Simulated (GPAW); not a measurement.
Te2W (2H monolayer), treated twice.

The cell holds 3 atoms: 1 W and 2 Te. Cell: a = 3.549 Å, b = 3.549 Å, c = 14.900 Å, α = 90.0°, β = 90.0°, γ = 120.0°. Vacuum lies along c.

```
W Te
1.0
     3.54891    0.00000    0.00000
    -1.77446    3.07345    0.00000
     0.00000    0.00000   14.90000
W Te
1 2
Direct
  0.33333 0.66667 0.50000
  0.66667 0.33333 0.62169
  0.66667 0.33333 0.37831
```

The structure was relaxed with PBE. The runs that relaxed it are not among those shown. Spin-orbit coupling is left out unless a run names it.

The first (GPAW, one-shot HSE06 on PBE, PAW, 9×9×1 mesh, static) moved the gap on the mesh from 1.08 eV to 1.50 eV.

Question: What gap does the second give (GPAW, G0W0 on PBE, extrapolated in the cutoff, PAW, 9×9×1 mesh, screening to 80 eV, full frequency, Hilbert transform)?

1.74 eV, that is +0.24 eV from the first. The hybrid holds a fixed share of exchange, while G0W0 computes the screening of this system.

These stock PAW sets were not made for GW; the filled d or f shell of Te and W lies in the frozen core, which bears on start and correction.

In the G0W0, extrapolated in the cutoff run levels were corrected at 2 k points alone, so a gap called «on the mesh» is the least over those, and an edge elsewhere would be missed.

Measured cost of this study's runs, whether or not they are used above (GPAW, Te2W, 3 atoms, cutoff 450 eV), all on 8 MPI ranks of Intel Xeon Platinum 8375C at 2.90GHz (Ice Lake), shared host:

| run | level | k-mesh | bands | screening cutoff | frequencies | wall time |
| --- | --- | --- | --- | --- | --- | --- |
| SCF | PBE | 12×12×1 | – | – | – | 16 s |
| states at fixed density | PBE | 9×9×1 | 274 | – | – | 85 s |
| hybrid levels | HSE06 on PBE | 9×9×1 | – | – | – | 8.8 s |
| G0W0 | PBE | 9×9×1 | – | 80 eV | full frequency | 14 min |

Each time is that of one step. Some steps read the files of earlier runs, which need not all be listed here.

[Paths, hosts, dates, memory and timing lines, banners, echoed tables and standing remarks are left out of the program output.]

[Logs are printed without paths, hosts, clocks, repeated set-up lines and the standing remarks that a program may print on its own settings, such as how far it seeks lower states.]

[Runs of the session that timed out or met a known fault of the program may be left out.]

[Hosts, paths, dates, database ids (printed as entryN), source tags and the programs' standing remarks are cut or masked in the printed files.]
